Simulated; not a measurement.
Computed results, one entry a study.

```json
{"subject": "PbO (model cell, started as layered BN type): phonons and vibrational spectra", "lattice_ang": [[4.2391, 0.0, 0.0], [-2.1195, 3.6711, 0.0], [0.0, 0.0, 5.2433]], "atoms": [["Pb", 0.3333, 0.6667, 0.25], ["Pb", 0.6667, 0.3333, 0.75], ["O", 0.6667, 0.3333, 0.25], ["O", 0.3333, 0.6667, 0.75]], "method": "DFT PBEsol, scalar-relativistic, plane waves, PAW", "program": "unnamed code", "settings_of_one_run": "cutoff 420 eV, 10×10×4 k-mesh, fixed occupations", "cost": "3 runs, 34 min in all on 4 threads of Arm Neoverse N1, shared host (the runs of this entry)", "notes": "The structure was built from a prototype and need not be the compound’s stable phase. The program’s warnings: field response mesh resolution. With the field response the log warns that the k mesh is coarse for the force constants too, so the frequencies may not be converged. Spin-orbit coupling is left out, which can matter for the heavy elements here. The starting cell was built on a prototype and not taken from a measurement, so the phase need not exist. With the macroscopic field of the longitudinal modes the top of the zone-centre spectrum lies at 343 cm⁻¹, against 247 cm⁻¹ without it. These are harmonic frequencies at zero temperature: anharmonic shifts, linewidths and thermal expansion are left out.", "results": {"space_group_after_relaxation_within_0p01_a": "P6_3/mmc", "volume_per_atom": "20.4 Å³", "gap_on_the_k_mesh": "1.27 eV", "highest_optical_mode_at_the_zone_centre_no_lo_to_term": "247 cm⁻¹", "top_of_the_zone_centre_spectrum_with_the_field": "343 cm⁻¹", "lowest_optical_zone_centre_mode": "-206 cm⁻¹", "mean_high_frequency_dielectric_constant": "9.13", "largest_born_charge_third_of_the_trace": "2.80 e", "imaginary_modes_at_gamma_the_only_wavevector_solved": "yes"}}
```

[Logs are printed without paths, hosts, clocks, repeated set-up lines and the standing remarks that a program may print on its own settings, such as how far it seeks lower states.]

[Hosts, paths, dates, database ids (printed as entryN), source tags and the programs' standing remarks are cut or masked in the printed files.]
